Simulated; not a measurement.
# Hybrid functionals on liquid (Cs,K,Rb)(I,F) at 1300 K (108 atoms), part 3 of 4

Wanted: a ladder of functionals for liquid (Cs,K,Rb)(I,F) at 1300 K (108 atoms) at one geometry.

Kohn-Sham DFT, PBE, PAW (set soft_1), plane waves.

The cell: 22 Cs, 22 K, 10 Rb, 40 I and 14 F. The network of bonds at the start is that of the classical potential that made the cell. The ion parameters were fitted for water, not for melts. Only the Γ point is sampled, in a cell whose shortest periodic width is 18 Å. No spin–orbit coupling is included.

So far. Step 4 (Functional r2SCAN (500 eV)): Forces differ from the reference by 41 meV/Å r.m.s., 9.9 % of their size; the pressure by -0.20 GPa and the gap by +0.56 eV. It took 8.7 s and 18 cycles; the reference's time can't be set against it, since the two runs asked for unlike analyses. Step 5 (Functional LDA): Forces differ from the reference by 95 meV/Å r.m.s., 23 % of their size; the pressure by -1.3 GPa and the gap by -0.23 eV.

## 6. Functional HSE06, support functions

HSE06 mixes in a quarter of exact exchange at short range, which counters self-interaction, at a higher cost. Besides, the program derives a nominal cutoff of 580 eV for this run, against the reference's 420 and the basis becomes support functions.

This step: Kohn-Sham DFT, HSE06, PAW (set soft_1), localised support functions (medium).

input.yaml

```yaml
crystal:
  lattice:
    - [18.0892, 0.0, 0.0]
    - [0.0, 18.0892, 0.0]
    - [0.0, 0.0, 18.0892]
  atoms:
    [... the 108 atom lines of step 2 ...]
kpoints:
  mp_grid: { grid: [1, 1, 1] }
hamiltonian:
  xc: hse06
  pseudopotentials: { kind: paw, paw: { folder: soft_1 } }
scf:
  occupations: { method: fermi_dirac, width: 0.112 }
  eigensolver: { kind: { support_functions: { accuracy: medium } } }
  mixing: { beta: 0.4 }
  max_iter: 150
output:
  forces: true
  stress: true
  populations: true
  dos:
    method: { smearing: { sigma: 0.08 } }
    de: 0.1
    projected: { site_lists: { Cs: [Cs], F: [F], I: [I], K: [K], Rb: [Rb] } }
```

Run with:

```sh
> dft run input.yaml --threads 32 --pin off --max-ram 143360MiB --backend cuda --events-out ev --progress --plain --runs-dir out
```

Numbers of over 12 decimals in the logs are rounded to 6 here.

Log:

```text
Warning: scf.eigensolver.kind.support_functions: disabling space-group detection — the functions' gradient is summed over unrotated k-points, so no spatial operation reduces the k-mesh or symmetrises the density; time reversal is kept, so that k and −k are solved as one point where they differ and the mesh holds both, and exact exchange and, on two spinor components, a DFT+U term hold to it where the run has them: [...]
Warning: basis.ecutwfc = 580 eV, auto-derived: no grid that the accuracy of the support functions lays serves the files at the lower one that their records recommend; a deck with other species or settings can derive another value
settings of this run that can trade accuracy for cost: scf.eigensolver.kind.support_functions [...]
[...]
Crystal: 108 atoms, lattice volume = 5919.133 Å³
Basis set: ecut = 580 eV, 187751 PW (Γ), exchange–correlation on 288×288×288 points (8 copies of the dense FFT grid, shifted against one another)
Bands: 767, of which v1, the nominal top of the filled ones, is band 632 counted from 1 (631 counted from 0)
Symmetry: 1 space group operations
k-points: 1
[...]
Eigensolver: Support functions (medium, 108×108×108 points, laid for a spacing of at most 0.187498 Å, radius 6.024420 Å, up to 6.396785 Å in less dense regions, 17 sites without an atom, 2 species' potentials softened for the grid, 4 wholly corrected for its errors in the mean over positions, [...]
[...]
Frozen-core exchange: fock
SCF iter   1: F=—  HF=-503846.397757 eV  |F-HF|=—  |Δ(HF+E_count)|=         —  Δρ=2.12e-1  dr2=5.80e3  ethr=1.00e-1
[...]
SCF iter   6: F=—  HF=-503581.484855 eV  |F-HF|=—  |Δ(HF+E_count)|=   4.43e-1  Δρ=3.92e-3  dr2=2.60e0  ethr=7.55e-4  κ⁻¹=1.9e-3(r=4)
SCF iter   7: F=—  HF=-503580.743166 eV  |F-HF|=—  |Δ(HF+E_count)|=   7.42e-1  Δρ=3.22e-3  dr2=8.57e-1  ethr=2.06e-4  κ⁻¹=1.9e-4(r=5)
[...]
SCF iter  19: F=—  HF=-503581.876108 eV  |F-HF|=—  |Δ(HF+E_count)|=   2.16e-3  Δρ=6.93e-6  dr2=2.62e-6  ethr=8.64e-10  κ⁻¹=1.2e-5(r=8)
[...]
SCF iter  21: F=-503581.879512 eV  HF=-503581.879512 eV  |F-HF|=6.82e-8  |Δ(HF+E_count)|=   1.57e-3  Δρ=2.06e-6  dr2=2.25e-7  ethr=1.94e-10
No other occupation of the levels around the gap (3.592 eV) was tried. Of the excitations found among 13 occupied and 13 unoccupied levels over 5.46 eV the one that comes closest to being self-consistent, from an occupied level near I atom 58 (99 % of it band 631) into an unoccupied one near Rb atom 47 (98 % of it band 632), [...]
SCF 1 converged in 21 iterations: F = -503581.901439 eV  dr2 = 2.25e-7
[...]
output.dos: on the support functions the solved levels are converged up to 4.381 eV from the Fermi level, so that the curves end at 3.914 eV, below the run's highest bands: a larger scf.n_extra_bands or scf.max_iter (beside forces or a stress its default or more) can extend them
SCF converged after 21 iterations
[...]
Free energy (F): -503581.901439 eV
Frozen-core exchange: fock
[...]
Internal energy: -503581.901437 eV  (E = F + TS)
E sigma→0 (E₀):  -503581.901438 eV
Entropy (-TS):   -0.000001 eV (-0.000 meV/atom)
Fermi energy:    2.699607 eV
[...]
Σ components = -503581.901439   (vs F -503581.901439, Δ=0.00e0)
Long-range exchange: its coarse grid errs by some 2.6e-4 eV a cell, by an estimate without the compensation charges of PAW files and what lies past its reach
--- Forces (eV/Å), atoms counted from 1 ---
[... 108 lines of forces left out ...]
  max |Σ_I F_I| component: 1.17e-3 eV/Å
--- Stress (GPa, compression-positive) ---
        0.567899       0.089724      -0.016120
        0.089724       0.594553       0.005405
       -0.016120       0.005405       0.476009
  P = ⅓ Tr σ = 0.5462 GPa (5.462 kbar)
--- Band table (eV) ---
[... left out ...]
  guard bands above this table: 58 of the run's 767 bands (output.publish_guard_bands: true publishes all)
--- Löwdin populations: 108 sites ---
  site symbol       q [e]
[... 108 lines, one an atom, left out ...]
  spilling = 0.002868 (of n_electrons = 1264.000000)
```

Elapsed: 58 s, on 1 × NVIDIA GB200 with 32 threads of Arm Neoverse V2, shared host; peak memory 6.8 GiB.

That memory is the host's.

The program notes that the band table was not solved further than the SCF left it and it switched symmetry off.

Keys that differ from the reference: hamiltonian.xc = "hse06", support_functions.accuracy = "medium", scf.max_iter = 150 and scf.mixing.beta = 0.4.

Forces differ from the reference by 17 meV/Å r.m.s., 4.1 % of their size; the pressure by -0.12 GPa and the gap by +0.90 eV. It took 58 s and 21 cycles; the reference's time can't be set against it, since the two runs asked for unlike analyses. Against plane waves with the same functional the forces differ by 0.31 meV/Å r.m.s.

## 7. Functional PBE0

PBE0 mixes in a quarter of exact exchange at all ranges.

This step: Kohn-Sham DFT, PBE0, PAW (set soft_1), plane waves.

input.yaml, the sections that differ from step 6:

```yaml
hamiltonian:
  xc: pbe0
  pseudopotentials: { kind: paw, paw: { folder: soft_1 } }
scf:
  occupations: { method: fermi_dirac, width: 0.112 }
output:
  forces: true
  stress: true
  populations: true
  dos:
    method: { smearing: { sigma: 0.08 } }
    de: 0.1
    projected: { site_lists: { Cs: [Cs], F: [F], I: [I], K: [K], Rb: [Rb] } }
  eigenvalues: true
# crystal, kpoints: as in step 6
```

Log:

```text
[...]
Crystal: 108 atoms, lattice volume = 5919.133 Å³
Basis set: ecut = 420 eV, 115505 PW (Γ), exchange–correlation on 250×250×250 points (8 copies of the dense FFT grid, shifted against one another)
Bands: 767, of which v1, the nominal top of the filled ones, is band 632 counted from 1 (631 counted from 0)
Symmetry: 1 space group operations
[...]
k-points: 1
[...]
SCF iter   1: F=—  HF=-503534.211639 eV  |F-HF|=—  |Δ(HF+E_count)|=         —  Δρ=2.12e-1  dr2=6.13e3  ethr=1.00e-1  ⟨swp⟩=9.0  Hψ=2720  notcnv=0
[...]
SCF iter   2: F=—  HF=-503506.783462 eV  |F-HF|=—  |Δ(HF+E_count)|=    2.74e1  Δρ=1.45e-1  dr2=7.32e2  ethr=1.00e-1  ⟨swp⟩=5.0  Hψ=1987  notcnv=0
[...]
SCF iter  14: F=-503238.670346 eV  HF=-503238.670504 eV  |F-HF|=1.58e-4  |Δ(HF+E_count)|=   2.30e-4  Δρ=6.69e-5  dr2=2.85e-4  ethr=1.67e-7  ⟨swp⟩=6.0  Hψ=1818  notcnv=0  defer=11
SCF 1 stopped early in 14 iterations: F = -503238.670346 eV  dr2 = 2.85e-4
[...]
Frozen-core exchange: fock
SCF iter   1: F=—  HF=-503529.596798 eV  |F-HF|=—  |Δ(HF+E_count)|=         —  Δρ=2.71e-3  dr2=6.05e-1  ethr=2.26e-7  ⟨swp⟩=20.0  Hψ=5890  notcnv=4  reapply=1
[...]
SCF iter   2: F=—  HF=-503529.408618 eV  |F-HF|=—  |Δ(HF+E_count)|=   1.88e-1  Δρ=9.09e-4  dr2=5.14e-2  ethr=2.26e-7  ⟨swp⟩=6.0  Hψ=2905  notcnv=0
[...]
SCF iter   7: F=-503529.652357 eV  HF=-503529.652359 eV  |F-HF|=1.15e-6  |Δ(HF+E_count)|=   3.97e-5  Δρ=8.51e-6  dr2=3.47e-5  ethr=2.14e-10  ⟨swp⟩=8.0  Hψ=3975  notcnv=0  defer=17
SCF 2 stopped early in 7 iterations: F = -503529.652357 eV  dr2 = 3.47e-5
[...]
hybrid outer 1: dexx = +2.538e-1 eV, tail = 7.85e-4 eV
[...]
Frozen-core exchange: fock
SCF iter   1: F=—  HF=-503529.652205 eV  |F-HF|=—  |Δ(HF+E_count)|=         —  Δρ=1.60e-5  dr2=9.94e-6  ethr=3.10e-7  ⟨swp⟩=16.0  Hψ=2785  notcnv=0  reapply=1
[...]
SCF iter   5: F=-503529.652210 eV  HF=-503529.652210 eV  |F-HF|=2.10e-9  |Δ(HF+E_count)|=   1.80e-8  Δρ=4.97e-7  dr2=7.02e-9  ethr=1.05e-11  ⟨swp⟩=6.0  Hψ=1792  notcnv=0  defer=40
SCF 3 converged in 5 iterations: F = -503529.652210 eV  dr2 = 7.02e-9
[...]
Frozen-core exchange: fock
SCF iter   1: F=—  HF=-503529.652211 eV  |F-HF|=—  |Δ(HF+E_count)|=         —  Δρ=8.78e-7  dr2=1.51e-8  ethr=3.76e-11  ⟨swp⟩=20.0  Hψ=3571  notcnv=18  reapply=1
[...]
SCF iter   2: F=-503529.652211 eV  HF=-503529.652211 eV  |F-HF|=5.82e-10  |Δ(HF+E_count)|=   2.56e-9  Δρ=2.73e-7  dr2=1.91e-9  ethr=7.83e-12 (applied; sched 1.13e-12)  ⟨swp⟩=7.0  Hψ=1445  notcnv=0  defer=1
SCF 4 converged in 2 iterations: F = -503529.652211 eV  dr2 = 1.91e-9
[...]
Free energy (F): -503529.652211 eV
Frozen-core exchange: fock
[...]
Internal energy: -503529.652211 eV  (E = F + TS)
E sigma→0 (E₀):  -503529.652211 eV
Entropy (-TS):   -0.000000 eV (-0.000 meV/atom)
Fermi energy:    2.677279 eV
[...]
Σ components = -503529.652211   (vs F -503529.652211, Δ=0.00e0)
--- Forces (eV/Å), atoms counted from 1 ---
[... 108 lines of forces left out ...]
  max |Σ_I F_I| component: 1.41e-5 eV/Å
--- Stress (GPa, compression-positive) ---
        0.563562       0.090308      -0.016630
        0.090308       0.590332       0.005186
       -0.016630       0.005186       0.471510
  P = ⅓ Tr σ = 0.5418 GPa (5.418 kbar)
--- Band table (eV) ---
[... left out ...]
--- Löwdin populations: 108 sites ---
  site symbol       q [e]
[... 108 lines, one an atom, left out ...]
  spilling = 0.002864 (of n_electrons = 1264.000000)
```

It took 87 s on 1 × NVIDIA GB200 with 32 threads; peak memory 24 GiB; 23 min of CPU time.

That memory is the host's.

Forces differ from the reference by 19 meV/Å r.m.s., 4.4 % of their size; the pressure by -0.12 GPa and the gap by +1.6 eV. It took 87 s and 28 cycles; the reference's time can't be set against it, since the two runs asked for unlike analyses.

## 8. Functional PBEsol

PBEsol restores the gradient expansion of exchange for slowly varying densities and usually gives shorter bonds in solids than PBE. Besides, the PAW files stay those made for the reference's functional, with frozen core and local potential made anew for this one.

This step: Kohn-Sham DFT, PBEsol, PAW (set soft_1), plane waves.

input.yaml: that of step 7 with these lines changed.

```diff
@@ -10,4 +10,4 @@
 hamiltonian:
-  xc: pbe0
-  pseudopotentials: { kind: paw, paw: { folder: soft_1 } }
+  xc: pbesol
+  pseudopotentials: { kind: paw, paw: { folder: soft_1 }, xc_functional: pbe }
 scf:
```

Log:

```text
[...]
GPU FFT provider: cuFFT
GPU libraries: cuBLAS 13.8.1, cuFFT 12.4.0, cuSOLVER 12.3.2
[...]
Crystal: 108 atoms, lattice volume = 5919.133 Å³
Basis set: ecut = 420 eV, 115505 PW (Γ), exchange–correlation on 250×250×250 points (8 copies of the dense FFT grid, shifted against one another)
Bands: 767, of which v1, the nominal top of the filled ones, is band 632 counted from 1 (631 counted from 0)
Symmetry: 1 space group operations
[...]
k-points: 1
[...]
GPU buffer pool allocated for 1953125 grid points (all kernels)
[...]
SCF iter   1: F=—  HF=-497371.184262 eV  |F-HF|=—  |Δ(HF+E_count)|=         —  Δρ=2.16e-1  dr2=6.44e3  ethr=3.10e-3  ⟨swp⟩=13.0  Hψ=4283  notcnv=0
[...]
SCF iter  20: F=—  HF=-497047.351708 eV  |F-HF|=—  |Δ(HF+E_count)|=   1.78e-7  Δρ=1.86e-6  dr2=1.72e-7  ethr=3.55e-11  ⟨swp⟩=3.0  Hψ=1191  notcnv=0  defer=75
SCF iter  21: F=-497047.351708 eV  HF=-497047.351708 eV  |F-HF|=2.91e-10  |Δ(HF+E_count)|=   1.45e-8  Δρ=5.70e-7  dr2=1.26e-8  ethr=7.91e-12  ⟨swp⟩=30.0  Hψ=6871  notcnv=0
SCF 1 converged in 21 iterations: F = -497047.351708 eV  dr2 = 1.26e-8
[...]
SCF converged after 21 iterations
Free energy (F): -497047.351708 eV
[...]
Internal energy: -497047.351653 eV  (E = F + TS)
E sigma→0 (E₀):  -497047.351681 eV
Entropy (-TS):   -0.000055 eV (-0.001 meV/atom)
Fermi energy:    2.845702 eV
[...]
Σ components = -497047.351708   (vs F -497047.351708, Δ=0.00e0)
--- Forces (eV/Å), atoms counted from 1 ---
[... 108 lines of forces left out ...]
  max |Σ_I F_I| component: 8.22e-6 eV/Å
--- Stress (GPa, compression-positive) ---
        0.092082       0.089343      -0.010289
        0.089343       0.092168       0.004686
       -0.010289       0.004686      -0.006720
  P = ⅓ Tr σ = 0.0592 GPa (0.592 kbar)
--- Band table (eV) ---
[... left out ...]
--- Löwdin populations: 108 sites ---
  site symbol       q [e]
[... 108 lines, one an atom, left out ...]
  spilling = 0.003395 (of n_electrons = 1264.000000)
```

Elapsed: 5.6 s, on 1 × NVIDIA GB200 with 32 threads; peak memory 2.5 GiB; 16 s of CPU time.

That memory is the host's; the program planned up to 12.6 GiB on the GPU.

Keys that differ from the reference: hamiltonian.pseudopotentials.xc_functional = "pbe" and hamiltonian.xc = "pbesol".

Forces differ from the reference by 53 meV/Å r.m.s., 13 % of their size; the pressure by -0.61 GPa and the gap by +0.026 eV.

## 9. Functional B3LYP

B3LYP mixes in a fifth of exact exchange at all ranges, with LYP correlation.

This step: Kohn-Sham DFT, B3LYP, PAW (set soft_1), plane waves.

input.yaml: that of step 8 with these lines changed.

```diff
@@ -10,4 +10,4 @@
 hamiltonian:
-  xc: pbesol
-  pseudopotentials: { kind: paw, paw: { folder: soft_1 }, xc_functional: pbe }
+  xc: b3lyp
+  pseudopotentials: { kind: paw, paw: { folder: soft_1 } }
 scf:
```

Log:

```text
[...]
Crystal: 108 atoms, lattice volume = 5919.133 Å³
Basis set: ecut = 420 eV, 115505 PW (Γ), exchange–correlation on 250×250×250 points (8 copies of the dense FFT grid, shifted against one another)
Bands: 767, of which v1, the nominal top of the filled ones, is band 632 counted from 1 (631 counted from 0)
Symmetry: 1 space group operations
[...]
k-points: 1
[...]
SCF iter   1: F=—  HF=-504507.675898 eV  |F-HF|=—  |Δ(HF+E_count)|=         —  Δρ=2.07e-1  dr2=5.84e3  ethr=1.00e-1  ⟨swp⟩=9.0  Hψ=2705  notcnv=0
[...]
SCF iter   2: F=—  HF=-504501.362624 eV  |F-HF|=—  |Δ(HF+E_count)|=    6.31e0  Δρ=1.43e-1  dr2=7.09e2  ethr=1.00e-1  ⟨swp⟩=5.0  Hψ=1965  notcnv=0
[...]
SCF iter  14: F=-504237.783125 eV  HF=-504237.783196 eV  |F-HF|=7.09e-5  |Δ(HF+E_count)|=   2.00e-4  Δρ=5.62e-5  dr2=1.75e-4  ethr=1.16e-7  ⟨swp⟩=6.0  Hψ=1706  notcnv=0  defer=2
SCF 1 stopped early in 14 iterations: F = -504237.783125 eV  dr2 = 1.75e-4
[...]
Frozen-core exchange: fock
SCF iter   1: F=—  HF=-504512.327883 eV  |F-HF|=—  |Δ(HF+E_count)|=         —  Δρ=2.28e-3  dr2=4.10e-1  ethr=1.38e-7  ⟨swp⟩=20.0  Hψ=6020  notcnv=14  reapply=1
[...]
SCF iter   2: F=—  HF=-504512.194639 eV  |F-HF|=—  |Δ(HF+E_count)|=   1.33e-1  Δρ=7.65e-4  dr2=2.99e-2  ethr=1.38e-7  ⟨swp⟩=7.0  Hψ=2876  notcnv=0
[...]
SCF iter   7: F=-504512.320637 eV  HF=-504512.320641 eV  |F-HF|=3.80e-6  |Δ(HF+E_count)|=   2.51e-5  Δρ=9.54e-6  dr2=1.09e-5  ethr=6.50e-9  ⟨swp⟩=7.0  Hψ=1505  notcnv=0
SCF 2 stopped early in 7 iterations: F = -504512.320637 eV  dr2 = 1.09e-5
[...]
hybrid outer 1: dexx = +1.232e-1 eV, tail = 3.29e-4 eV
[...]
Frozen-core exchange: fock
SCF iter   1: F=—  HF=-504512.320716 eV  |F-HF|=—  |Δ(HF+E_count)|=         —  Δρ=1.11e-5  dr2=4.29e-6  ethr=1.30e-7  ⟨swp⟩=19.0  Hψ=2925  notcnv=0  reapply=1
[...]
SCF iter   2: F=—  HF=-504512.320719 eV  |F-HF|=—  |Δ(HF+E_count)|=   2.58e-6  Δρ=6.94e-6  dr2=2.47e-6  ethr=3.24e-10  ⟨swp⟩=7.0  Hψ=2703  notcnv=0  defer=23
[...]
SCF iter   5: F=-504512.320718 eV  HF=-504512.320718 eV  |F-HF|=3.03e-9  |Δ(HF+E_count)|=   1.79e-8  Δρ=4.17e-7  dr2=5.30e-9  ethr=8.18e-12 (applied; sched 6.11e-12)  ⟨swp⟩=6.0  Hψ=1639  notcnv=0  defer=26
SCF 3 converged in 5 iterations: F = -504512.320718 eV  dr2 = 5.30e-9
[...]
Free energy (F): -504512.320719 eV
Frozen-core exchange: fock
[...]
Internal energy: -504512.320718 eV  (E = F + TS)
E sigma→0 (E₀):  -504512.320718 eV
Entropy (-TS):   -0.000000 eV (-0.000 meV/atom)
Fermi energy:    2.807507 eV
[...]
Σ components = -504512.320719   (vs F -504512.320719, Δ=5.82e-11)
--- Forces (eV/Å), atoms counted from 1 ---
[... 108 lines of forces left out ...]
  max |Σ_I F_I| component: 1.58e-4 eV/Å
--- Stress (GPa, compression-positive) ---
        1.016246       0.089852      -0.016844
        0.089852       1.061706       0.008148
       -0.016844       0.008148       0.925753
  P = ⅓ Tr σ = 1.0012 GPa (10.012 kbar)
--- Band table (eV) ---
[... left out ...]
--- Löwdin populations: 108 sites ---
  site symbol       q [e]
[... 108 lines, one an atom, left out ...]
  spilling = 0.002898 (of n_electrons = 1264.000000)
```

Run time: 82 s. Hardware: 1 × NVIDIA GB200 with 32 threads; peak memory 24 GiB; 23 min of CPU time.

That memory is the host's.

Forces differ from the reference by 45 meV/Å r.m.s., 11 % of their size; the pressure by +0.34 GPa and the gap by +1.2 eV. It took 82 s and 26 cycles; the reference's time can't be set against it, since the two runs asked for unlike analyses.

## 10. Cost against change

Differences are against the plane-wave reference (Kohn-Sham DFT, PBE, PAW (set soft_1), plane waves), whose r.m.s. force component is 0.416 eV/Å. Times are for 1 × NVIDIA GB200 with 32 threads of Arm Neoverse V2, shared host. The reference's time includes grids, which some other runs skip.

```csv
run,"Δ force, r.m.s. (meV/Å)",share of r.m.s. force (%),Δ pressure (GPa),Δ gap (eV),cycles,time,host memory (GiB)
reference,-,-,-,-,20,6.2 s,2.5
functional HSE06,16.9,4.07,-0.120,0.903,28,92 s,24
functional r2SCAN (500 eV),41.0,9.87,-0.201,0.556,18,8.7 s,3.5
functional LDA,94.7,22.8,-1.32,-0.235,21,5.7 s,2.5
"functional HSE06, support functions",17.0,4.10,-0.120,0.903,21,58 s,6.8
functional PBE0,18.5,4.45,-0.124,1.61,28,87 s,24
functional PBEsol,53.4,12.8,-0.607,0.0264,21,5.6 s,2.5
functional B3LYP,45.1,10.8,0.335,1.21,26,82 s,24
```

## 11. What the reference run shows

With the settings judged, the reference run is read for its physics.

Length of the force by element:

```
element  coordination  atoms  mean length of the force (eV/Å)  spread   least   most
     Cs           all     22                            0.809   0.458   0.255   1.93
      F           all     14                            0.375   0.122   0.143  0.577
      I           all     40                            0.638   0.461   0.101   1.94
      K           all     22                            0.429   0.261  0.0723  0.956
     Rb           all     10                            0.525   0.423   0.116   1.66
```

Löwdin charges by element (they lack the spilled electrons, 0.038 e an atom on average):

```
element  coordination  atoms  mean charge (e)  spread   least    most
     Cs           all     22            0.801  0.0328   0.753   0.864
      F           all     14           -0.804  0.0036  -0.812  -0.798
      I           all     40           -0.672  0.0175  -0.700  -0.629
      K           all     22            0.759  0.0257   0.710   0.807
     Rb           all     10            0.795  0.0335   0.722   0.845
```

(Continued in part 4 of 4.)

[Logs are printed without paths, hosts, clocks, repeated set-up lines and the standing remarks that a program may print on its own settings, such as how far it seeks lower states.]

[Hosts, paths, dates, database ids (printed as entryN), source tags and the programs' standing remarks are cut or masked in the printed files.]
